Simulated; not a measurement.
# Stretching the linear Ho chain, moments started antiparallel, part 2 of 3

Wanted: energy, moment and open channels of the linear Ho chain, moments started antiparallel from 12 % compression to 30 % stretch.

DFT PBE, plane waves, PAW; relaxation of a chain's period (the session's first sound run).

So far, absolute moment (μB): step 2 (relaxation of atoms and period) 6.18.

In doubt: a part-filled 4f shell, where there is one, can sit in one of many states, so energies may not be the lowest and differences between runs may mislead.

### Step 3. The chain at a fixed length, period over the relaxed period 0.88, k-mesh 1×1×11

This step: DFT PBE, plane waves, PAW; channels and complex bands of a perfect chain.

The period is set to 0.88 times the relaxed one: shorter bonds widen the bands.

The cell differs from the one that the last finished run ended in (c 8.718 → 7.672 Å).

File input.yaml:

```yaml
crystal:
  lattice:
    - [7.5, 0.0, 0.0]
    - [0.0, 7.5, 0.0]
    - [0.0, 0.0, 7.6715582364]
  atoms:
    - { symbol: Ho, position: [0.5, 0.5, 0.0], spin: 3.07 }
    - { symbol: Ho, position: [0.5, 0.5, 0.5], spin: -3.07 }
magnetization:
  spin_polarized: true
kpoints:
  mp_grid: { grid: [1, 1, 11] }
scf:
  occupations: { method: fermi_dirac, width: 0.05 }
hamiltonian:
  xc: pbe
output:
  transmission:
    e_range: [-2, 2]
    de: 0.035
    kmesh: [1, 1]
    reduced_basis: true
    leads: [[0, 0]]
  stress: true
```

Command:

```console
dft run input.yaml --threads 4 --pin off --max-ram 8192MiB --backend cpu --events-out ev --progress --plain --runs-dir out
```

Numbers of over 12 decimals in the logs are rounded to 6 here.

Output:

```text
Warning: where an SCF of this run starts from atoms to list the orders of its open shells, Ho (site 0, from 0) starts with 3.52 μB on its 4f shell, in the place of the 3.07 μB that the deck gives it: an open f shell starts with all that it can hold by Hund's first rule. To start from spheres of the given moment, type scf.initial_density.shell_occupations: []
[...]
band count auto-derived: 30 (N_el = 42.0; filled up to band 21; 29 by the electrons, moments and atoms)
[...]
Crystal: 2 atoms, lattice volume = 431.525 Å³
Basis set: ecut = 420 eV, 8433 PW (Γ)
Bands: 30, of which v1, the nominal top of the filled ones, is band 21 counted from 1 (20 counted from 0)
Symmetry: 16 space group operations
[...]
k-points: 6 of 11
[...]
Starting moments: Σ|m| = 6.14 μB on 2 of 2 sites
[...]
SCF iter   1: F=—  HF=-22636.714235 eV  |F-HF|=—  |Δ(HF+E_count)|=         —  Δρ=5.42e-3 (↑5.41e-3 ↓5.42e-3)  dr2=6.31e-1  dr2_m=8.70e-3  M=0.000 μB ∫|m|=7.113 μB  β_m=0.30  ethr=3.10e-3  ⟨swp⟩=6.1  Hψ=1423  notcnv=0
[...]
SCF iter  20: F=-22634.837647 eV  HF=-22634.837647 eV  |F-HF|=4.56e-9  |Δ(HF+E_count)|=   1.65e-8  Δρ=1.26e-6 (↑1.26e-6 ↓1.04e-6)  dr2=6.20e-9  dr2_m=3.54e-9  M=-0.000 μB ∫|m|=6.421 μB  ethr=4.93e-11  ⟨swp⟩=2.9  Hψ=1303  notcnv=0
SCF 1 converged in 20 iterations: F = -22634.837647 eV  dr2 = 6.20e-9
[...]
transmission: 20 of 120 steps passed
transmission: 30 of 120 steps passed
[...]
transmission: 120 of 120 steps passed
Symmetry: 4 space group operations
SCF iter   1: F=—  HF=-22636.714235 eV  |F-HF|=—  |Δ(HF+E_count)|=         —  Δρ=5.42e-3 (↑5.41e-3 ↓5.42e-3)  dr2=6.31e-1  dr2_m=8.70e-3  M=0.000 μB ∫|m|=7.113 μB  β_m=0.30  ethr=3.10e-3  ⟨swp⟩=6.1  Hψ=1423  notcnv=0
[...]
SCF iter   7: F=—  HF=-22633.339549 eV  |F-HF|=—  |Δ(HF+E_count)|=         —  Δρ=7.38e-3 (↑7.38e-3 ↓7.38e-3)  dr2=5.45e-2  dr2_m=1.08e-1  M=0.000 μB ∫|m|=6.474 μB  β_m=0.32  ethr=3.10e-6  ⟨swp⟩=3.8  Hψ=1076  notcnv=0
[...]
iteration 7: the lowest order of the open f orbitals that was found in this iteration's bands is taken; the next order that was found lies 5 meV over it there
SCF iter   8: F=—  HF=-22634.017051 eV  |F-HF|=—  |Δ(HF+E_count)|=         —  Δρ=4.76e-3 (↑4.76e-3 ↓4.76e-3)  dr2=2.41e-2  dr2_m=4.40e-2  M=0.001 μB ∫|m|=6.502 μB  β_m=0.32  ethr=3.10e-6  ⟨swp⟩=3.8  Hψ=920  notcnv=0
[...]
SCF iter  19: F=-22635.043424 eV  HF=-22635.043424 eV  |F-HF|=2.35e-9  |Δ(HF+E_count)|=   2.10e-8  Δρ=7.25e-7 (↑7.25e-7 ↓6.67e-7)  dr2=3.18e-9  dr2_m=8.50e-10  M=0.000 μB ∫|m|=6.354 μB  ethr=1.63e-10  ⟨swp⟩=9.9  Hψ=1840  notcnv=0
SCF 2 converged in 19 iterations: F = -22635.043424 eV  dr2 = 3.18e-9
transmission: 20 of 120 steps passed
transmission: 30 of 120 steps passed
[...]
transmission: 120 of 120 steps passed
Second SCF, for the conductance: iteration 1, dr2 2.065e-3 eV
Second SCF, for the conductance: iteration 2, dr2 1.241e-4 eV
Second SCF, for the conductance: iteration 3, dr2 2.061e-4 eV
Second SCF, for the conductance: iteration 4, dr2 1.634e-5 eV
Second SCF, for the conductance: iteration 5, dr2 8.843e-6 eV
Second SCF, for the conductance: iteration 6, dr2 2.017e-5 eV
Second SCF, for the conductance: iteration 7, dr2 1.801e-6 eV
Second SCF, for the conductance: iteration 8, dr2 8.255e-7 eV
Second SCF, for the conductance: iteration 9, dr2 9.501e-8 eV
Second SCF, for the conductance: iteration 10, dr2 5.536e-8 eV
Second SCF, for the conductance: iteration 11, dr2 4.496e-7 eV
Second SCF, for the conductance: iteration 12, dr2 8.079e-8 eV
transmission: 20 of 120 steps passed
transmission: 30 of 120 steps passed
[...]
transmission: 120 of 120 steps passed
SCF converged after 19 iterations
Magnetization: 0.0000 μB (21.0000 up, 21.0000 down)
Absolute magnetization: 6.3460 μB (∫|ρ↑−ρ↓|, with the PAW one-centre terms)
[...]
Per-site moments (μB) at R_I (Å): [(3.103941, 1.582259), (-3.103938, 1.582259)]
Free energy (F): -22635.043424 eV
[...]
Internal energy: -22635.023823 eV  (E = F + TS)
E sigma→0 (E₀):  -22635.033623 eV
Entropy (-TS):   -0.019601 eV (-9.800 meV/atom)
Fermi energy:    0.186174 eV
[...]
--- Stress (GPa, compression-positive) ---
       -0.611495       0.000000      -0.000043
        0.000000      -0.611468       0.000000
        0.000041       0.000000       1.094766
  P = ⅓ Tr σ = -0.0427 GPa (-0.427 kbar)
--- Band table (eV; the first three rows and the last of 12) ---
  k-point 0 ↑: bands = [... 17 lower, -0.1014, -0.0969, -0.0969, 0.0583, 0.3347, 0.4369, 0.4369, 0.6467, ... 5 higher]
  k-point 1 ↑: bands = [... 17 lower, -0.1035, -0.1015, -0.0987, -0.0987, 0.3398, 0.4541, 0.4542, 0.8202, ... 5 higher]
  k-point 2 ↑: bands = [... 17 lower, -0.1040, -0.1036, -0.1030, -0.1015, 0.4043, 0.5039, 0.5039, 0.8613, ... 5 higher]
  k-point 5 ↓: bands = [... 17 lower, -0.1158, -0.1157, -0.1041, -0.1025, 0.7764, 0.7765, 0.7832, 0.8946, ... 5 higher]
--- Transmission ---
  basis      : 497 plane waves across, 10 finite elements along
  points     : 1, standing for a mesh of 1 x 1
  filling    : by a second SCF (12 iterations) under fermi_dirac of width 0.025852 eV on a mesh of 1 x 1 x 28, whose Fermi level is 0.189095 eV
  energies   : 115 from -2.000000 to 1.990000 eV about the Fermi level, 0.035000 eV apart; the leads are filled to 0.000000 eV, and channels, transmission and decay are at -0.005000 eV
  crystal 0  : Ho2, at the sites [0, 0], period 7.6716 Å: whole cells are its period
    offset         : up to 0.0000 Å between an atom of the period and one for which it stands
    filled         : 0.3 meV under the level at which it is neutral
    channels       : 0.000000e0 up, 0.000000e0 down
    conductance    : 1.4773e12 S/m² at 300 K; may be off by some 2.2 % by where its bands' edges are placed, 0.6 % from the distance to neutral
    slowest decay  : 0.0507 /Å at (0.0000, 0.0000)
```

It took 5.1 min on 4 threads of Arm Neoverse V2, shared host; peak memory 0.86 GiB; 19 min of CPU time.

The column dr2 measures how far the density is from self-consistency, as an energy; F and HF (Harris–Foulkes) agree once it is small.

This step gave:

| Item | Value |
| --- | --- |
| energy at zero smearing | -22635.0336 eV |
| absolute moment | 6.346 μB |
| channels at the energy nearest the Fermi level, spin up | 0 |
| channels at the energy nearest the Fermi level, spin down | 0 |
| conductance of the lead as this run defines it | 0.01072 G₀ |
| slowest decay in the lead at the energy nearest the Fermi level | 0.0507 Å⁻¹ |

Table of open channels of the lead by energy, zero at the Fermi level:

```csv
energy (eV),spin up,spin down
-2.000,1,1
-1.790,1,1
-1.615,1,1
-1.405,1,1
-1.195,1,1
-0.985,1,1
-0.810,1,1
-0.600,1,1
-0.390,1,1
-0.215,1,1
-0.005,0,0
0.205,1,1
0.415,3,3
0.590,4,4
0.800,4,4
1.010,0,0
1.185,1,1
1.395,1,1
1.605,2,2
1.815,1,1
```

At the computed energy nearest the Fermi level there are 0 spin-up and 0 spin-down channels, and the thermal average gives 0.0107 G₀.

### Step 4. The chain at a fixed length, period over the relaxed period 0.92, k-mesh 1×1×10

The period is set to 0.92 times the relaxed one: shorter bonds widen the bands.

The cell differs from the one that the last finished run ended in (c 7.672 → 8.020 Å).

Changes to input.yaml since step 3:

```diff
@@ -4,3 +4,3 @@
     - [0.0, 7.5, 0.0]
-    - [0.0, 0.0, 7.6715582364]
+    - [0.0, 0.0, 8.0202654289]
   atoms:
@@ -11,3 +11,3 @@
 kpoints:
-  mp_grid: { grid: [1, 1, 11] }
+  mp_grid: { grid: [1, 1, 10] }
 scf:
```

Output:

```text
[...]
Crystal: 2 atoms, lattice volume = 451.140 Å³
Basis set: ecut = 420 eV, 8867 PW (Γ)
Bands: 30, of which v1, the nominal top of the filled ones, is band 21 counted from 1 (20 counted from 0)
Symmetry: 16 space group operations
[...]
k-points: 6 of 10
[...]
--- Transmission ---
  basis      : 497 plane waves across, 10 finite elements along
  points     : 1, standing for a mesh of 1 x 1
[...]
crystal 0  : Ho2, at the sites [0, 0], period 8.0203 Å: whole cells are its period
[...]
filled         : 0.0 meV over the level at which it is neutral
    channels       : 0.000000e0 up, 0.000000e0 down
[...]
slowest decay  : 0.0602 /Å at (0.0000, 0.0000)
[key lines of the parts left out:]
SCF converged after 18 iterations
Magnetization: 0.0000 μB (21.0000 up, 21.0000 down)
Free energy (F): -22635.147528 eV
Fermi energy:    0.138534 eV
P = ⅓ Tr σ = -0.1970 GPa (-1.970 kbar)
```

The job ended after 4.5 min (4 threads; peak memory 0.86 GiB; 16 min of CPU time).

At the computed energy nearest the Fermi level there are 0 spin-up and 0 spin-down channels, and the thermal average gives 7.4e-4 G₀.

For the conductance of the lead as this run defines it, step 3 gave 0.0107 G₀; this run, with period over the relaxed period 0.92 and k-mesh 1×1×10, gives 7.4e-4 G₀ (-93 %).

### Step 5. The chain at a fixed length, period over the relaxed period 0.96, k-mesh 1×1×10

The period is set to 0.96 times the relaxed one: shorter bonds widen the bands.

The cell differs from the one that the last finished run ended in (c 8.020 → 8.369 Å).

Changes to input.yaml since step 4:

```diff
@@ -4,3 +4,3 @@
     - [0.0, 7.5, 0.0]
-    - [0.0, 0.0, 8.0202654289]
+    - [0.0, 0.0, 8.3689726215]
   atoms:
```

Output:

```text
[...]
Crystal: 2 atoms, lattice volume = 470.755 Å³
Basis set: ecut = 420 eV, 9227 PW (Γ)
Bands: 30, of which v1, the nominal top of the filled ones, is band 21 counted from 1 (20 counted from 0)
Symmetry: 16 space group operations
[...]
k-points: 6 of 10
[...]
--- Transmission ---
  basis      : 497 plane waves across, 11 finite elements along
  points     : 1, standing for a mesh of 1 x 1
[...]
crystal 0  : Ho2, at the sites [0, 0], period 8.3690 Å: whole cells are its period
[...]
filled         : 0.5 meV over the level at which it is neutral
    channels       : 0.000000e0 up, 0.000000e0 down
[...]
slowest decay  : 0.0606 /Å at (0.0000, 0.0000)
[key lines of the parts left out:]
SCF converged after 21 iterations
Magnetization: -0.0000 μB (21.0000 up, 21.0000 down)
Free energy (F): -22635.197195 eV
Fermi energy:    0.065976 eV
P = ⅓ Tr σ = -0.3098 GPa (-3.098 kbar)
```

Run time: 6.1 min. Hardware: 4 threads; peak memory 1.6 GiB.

At the computed energy nearest the Fermi level there are 0 spin-up and 0 spin-down channels, and the thermal average gives 0.00135 G₀.

Between step 4 and this run (period over the relaxed period 0.96) the value for the conductance of the lead as this run defines it moves from 7.4e-4 G₀ to 0.00135 G₀ (+82 %).

### Step 6. At a set period, period over the relaxed period 1, k-mesh 1×1×10

The period is set to 1.0 times the relaxed one, as the point of reference.

Changes to input.yaml since step 5:

```diff
@@ -4,3 +4,3 @@
     - [0.0, 7.5, 0.0]
-    - [0.0, 0.0, 8.3689726215]
+    - [0.0, 0.0, 8.7176798141]
   atoms:
```

Output:

```text
[...]
Crystal: 2 atoms, lattice volume = 490.369 Å³
Basis set: ecut = 420 eV, 9629 PW (Γ)
Bands: 30, of which v1, the nominal top of the filled ones, is band 21 counted from 1 (20 counted from 0)
Symmetry: 16 space group operations
[...]
k-points: 6 of 10
[...]
--- Transmission ---
  basis      : 497 plane waves across, 11 finite elements along
  points     : 1, standing for a mesh of 1 x 1
[...]
crystal 0  : Ho2, at the sites [0, 0], period 8.7177 Å: whole cells are its period
[...]
filled         : 0.3 meV over the level at which it is neutral
    channels       : 0.000000e0 up, 0.000000e0 down
[...]
slowest decay  : 0.0617 /Å at (0.0000, 0.0000)
[key lines of the parts left out:]
SCF converged after 18 iterations
Magnetization: 0.0000 μB (21.0000 up, 21.0000 down)
Free energy (F): -22635.213276 eV
Fermi energy:    -0.054840 eV
P = ⅓ Tr σ = -0.3852 GPa (-3.852 kbar)
```

Run time: 5.5 min. Hardware: 4 threads; peak memory 1.6 GiB.

Table of open channels of the lead by energy, zero at the Fermi level:

```csv
energy (eV),spin up,spin down
-2.00,1,1
-1.90,0,0
-1.79,1,1
-1.69,1,1
-1.58,1,1
-1.48,1,1
-1.37,1,1
-1.23,1,1
-1.12,1,1
-1.02,1,1
-0.92,1,1
-0.81,1,1
-0.70,1,1
-0.60,0,0
-0.49,0,0
-0.39,0,0
-0.28,0,0
-0.18,0,0
-0.07,0,0
-0.01,0,0
0.07,0,0
0.17,1,1
0.28,1,1
0.38,2,2
0.48,2,2
0.59,4,4
0.69,3,3
0.80,1,1
0.91,2,2
1.01,1,1
1.11,2,2
1.22,2,2
1.36,0,0
1.47,0,0
1.57,1,1
1.68,0,0
1.78,0,0
1.89,0,0
1.99,0,0
```

At the computed energy nearest the Fermi level there are 0 spin-up and 0 spin-down channels, and the thermal average gives 0.00398 G₀.

Between step 4 and this run (period over the relaxed period 1) the value for the conductance of the lead as this run defines it moves from 7.4e-4 G₀ to 0.00398 G₀ (+435 %).

### Step 7. The chain at a fixed length, period over the relaxed period 1.04, k-mesh 1×1×9

The period is set to 1.04 times the relaxed one: longer bonds narrow the bands.

The cell differs from the one that the last finished run ended in (c 8.718 → 9.066 Å).

Changes to input.yaml since step 6:

```diff
@@ -4,3 +4,3 @@
     - [0.0, 7.5, 0.0]
-    - [0.0, 0.0, 8.7176798141]
+    - [0.0, 0.0, 9.0663870066]
   atoms:
@@ -11,3 +11,3 @@
 kpoints:
-  mp_grid: { grid: [1, 1, 10] }
+  mp_grid: { grid: [1, 1, 9] }
 scf:
```

Output:

```text
[...]
Crystal: 2 atoms, lattice volume = 509.984 Å³
Basis set: ecut = 420 eV, 10031 PW (Γ)
Bands: 30, of which v1, the nominal top of the filled ones, is band 21 counted from 1 (20 counted from 0)
Symmetry: 16 space group operations
[...]
k-points: 5 of 9
[...]
--- Transmission ---
  basis      : 497 plane waves across, 12 finite elements along
  points     : 1, standing for a mesh of 1 x 1
[...]
crystal 0  : Ho2, at the sites [0, 0], period 9.0664 Å: whole cells are its period
[...]
filled         : 0.3 meV over the level at which it is neutral
    channels       : 0.000000e0 up, 0.000000e0 down
[...]
slowest decay  : 0.0648 /Å at (0.0000, 0.0000)
[key lines of the parts left out:]
SCF converged after 19 iterations
Magnetization: 0.0000 μB (21.0000 up, 21.0000 down)
Free energy (F): -22635.204447 eV
Fermi energy:    -0.173923 eV
P = ⅓ Tr σ = -0.4294 GPa (-4.294 kbar)
```

Wall time 4.8 min (4 threads); peak memory 1.6 GiB.

At the computed energy nearest the Fermi level there are 0 spin-up and 0 spin-down channels, and the thermal average gives 0.00620 G₀. The change of length costs 0.010 eV a cell and leaves an absolute moment of 6.13 μB a cell.

Between step 3 and this run (period over the relaxed period 1.04 and k-mesh 1×1×9) the value for the conductance of the lead as this run defines it moves from 0.0107 G₀ to 0.00620 G₀ (-42 %).

### Step 8. The chain at a fixed length, period over the relaxed period 1.08, k-mesh 1×1×9

The period is set to 1.08 times the relaxed one: longer bonds narrow the bands.

The cell differs from the one that the last finished run ended in (c 9.066 → 9.415 Å).

Changes to input.yaml since step 7:

```diff
@@ -4,3 +4,3 @@
     - [0.0, 7.5, 0.0]
-    - [0.0, 0.0, 9.0663870066]
+    - [0.0, 0.0, 9.4150941992]
   atoms:
```

Output:

```text
[...]
Crystal: 2 atoms, lattice volume = 529.599 Å³
Basis set: ecut = 420 eV, 10359 PW (Γ)
Bands: 30, of which v1, the nominal top of the filled ones, is band 21 counted from 1 (20 counted from 0)
Symmetry: 16 space group operations
[...]
k-points: 5 of 9
[...]
--- Transmission ---
  basis      : 497 plane waves across, 12 finite elements along
  points     : 1, standing for a mesh of 1 x 1
[...]
crystal 0  : Ho2, at the sites [0, 0], period 9.4151 Å: whole cells are its period
[...]
filled         : 0.2 meV over the level at which it is neutral
    channels       : 0.000000e0 up, 0.000000e0 down
[...]
slowest decay  : 0.0696 /Å at (0.0000, 0.0000)
[key lines of the parts left out:]
SCF converged after 21 iterations
Magnetization: -0.0000 μB (21.0000 up, 21.0000 down)
Free energy (F): -22635.180761 eV
Fermi energy:    -0.274530 eV
P = ⅓ Tr σ = -0.4503 GPa (-4.503 kbar)
```

The job ended after 4 min (4 threads; peak memory 0.9 GiB).

At the computed energy nearest the Fermi level there are 0 spin-up and 0 spin-down channels, and the thermal average gives 0.00664 G₀. The change of length costs 0.034 eV a cell and leaves an absolute moment of 6.12 μB a cell.

Between step 7 and this run (period over the relaxed period 1.08) the value for the conductance of the lead as this run defines it moves from 0.00620 G₀ to 0.00664 G₀ (+7 %).

### Step 9. The chain at a fixed length, period over the relaxed period 1.13, k-mesh 1×1×9

The period is set to 1.13 times the relaxed one: longer bonds narrow the bands.

The cell differs from the one that the last finished run ended in (c 9.415 → 9.851 Å).

Changes to input.yaml since step 8:

```diff
@@ -4,3 +4,3 @@
     - [0.0, 7.5, 0.0]
-    - [0.0, 0.0, 9.4150941992]
+    - [0.0, 0.0, 9.8509781899]
   atoms:
```

Output:

```text
[...]
Crystal: 2 atoms, lattice volume = 554.118 Å³
Basis set: ecut = 420 eV, 10833 PW (Γ)
Bands: 30, of which v1, the nominal top of the filled ones, is band 21 counted from 1 (20 counted from 0)
Symmetry: 16 space group operations
[...]
k-points: 5 of 9
[...]
--- Transmission ---
  basis      : 497 plane waves across, 13 finite elements along
  points     : 1, standing for a mesh of 1 x 1
[...]
crystal 0  : Ho2, at the sites [0, 0], period 9.8510 Å: whole cells are its period
[...]
filled         : 0.2 meV over the level at which it is neutral
    channels       : 0.000000e0 up, 0.000000e0 down
[...]
slowest decay  : 0.0774 /Å at (0.0000, 0.0000)
[key lines of the parts left out:]
SCF converged after 19 iterations
Magnetization: -0.0000 μB (21.0000 up, 21.0000 down)
Free energy (F): -22635.141272 eV
Fermi energy:    -0.377294 eV
P = ⅓ Tr σ = -0.4537 GPa (-4.537 kbar)
```

Wall time 4.4 min (4 threads); peak memory 0.93 GiB.

Table of open channels of the lead by energy, zero at the Fermi level:

```csv
energy (eV),spin up,spin down
-2.00,1,1
-1.90,1,1
-1.79,0,0
-1.69,1,1
-1.58,1,1
-1.48,1,1
-1.37,1,1
-1.23,1,1
-1.12,1,1
-1.02,1,1
-0.92,0,0
-0.81,0,0
-0.70,0,0
-0.60,0,0
-0.49,0,0
-0.39,0,0
-0.28,0,0
-0.18,0,0
-0.07,0,0
-0.01,0,0
0.07,0,0
0.17,1,1
0.28,1,1
0.38,1,1
0.48,1,1
0.59,2,2
0.69,1,1
0.80,0,0
0.91,3,3
1.01,0,0
1.11,1,1
1.22,4,4
1.36,0,0
1.47,0,0
1.57,0,0
1.68,0,0
1.78,0,0
1.89,2,2
1.99,2,2
```

At the computed energy nearest the Fermi level there are 0 spin-up and 0 spin-down channels, and the thermal average gives 0.00513 G₀. The change of length costs 0.073 eV a cell and leaves an absolute moment of 6.11 μB a cell.

Between step 7 and this run (period over the relaxed period 1.13) the value for the conductance of the lead as this run defines it moves from 0.00620 G₀ to 0.00513 G₀ (-17 %).

(Part 2 of 3 ends here.)

[Logs are printed without paths, hosts, clocks, repeated set-up lines and the standing remarks that a program may print on its own settings, such as how far it seeks lower states.]

[Hosts, paths, dates, database ids (printed as entryN), source tags and the programs' standing remarks are cut or masked in the printed files.]
